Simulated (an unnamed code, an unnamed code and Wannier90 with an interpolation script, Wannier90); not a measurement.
Rows from a G0W0 calculation on GaN (honeycomb monolayer) (unnamed code; G0W0 on PBE, plane waves, PAW; 12×12×1 mesh, 336 empty bands, screening to 80 eV), in eV. Spin-orbit coupling is left out.

```csv
row,Σx,Σc,Vxc,Z
A,-8.76,-2.70,-12.52,0.81
B,-21.07,3.01,-17.09,0.74
C,-24.34,2.77,-20.61,0.76
D,-9.49,-4.39,-15.30,0.73
E,-2.21,-1.37,-4.14,0.88
F,-5.23,-3.47,-9.65,0.80
```

Question: Which rows are filled states and which are empty ones, and how can one tell?

Filled: B and C. Empty: A, D, E and F. The sign of Σc tells: for a filled state bare exchange, which holds its interaction with itself, lies below Vxc (Σx − Vxc is -3.7 eV or lower here) and screening gives part back as a positive Σc. For an empty state Σx lies above Vxc (+1.9 eV or more) and the Coulomb hole leaves Σc negative.

Run time: 5.6 min on 12 threads of Arm Neoverse V2, shared host (unnamed code, G0W0, PBE, GaN, 2 atoms, k-mesh 12×12×1, cutoff 420 eV, 336 empty bands, screening cutoff 80 eV, contour deformation).

[Paths, hosts, dates, memory and timing lines, banners, echoed tables and standing remarks are left out of the program output.]

[Logs are printed without paths, hosts, clocks, repeated set-up lines and the standing remarks that a program may print on its own settings, such as how far it seeks lower states.]

[Runs of the session that timed out or met a known fault of the program may be left out.]

[Hosts, paths, dates, database ids (printed as entryN), source tags and the programs' standing remarks are cut or masked in the printed files.]
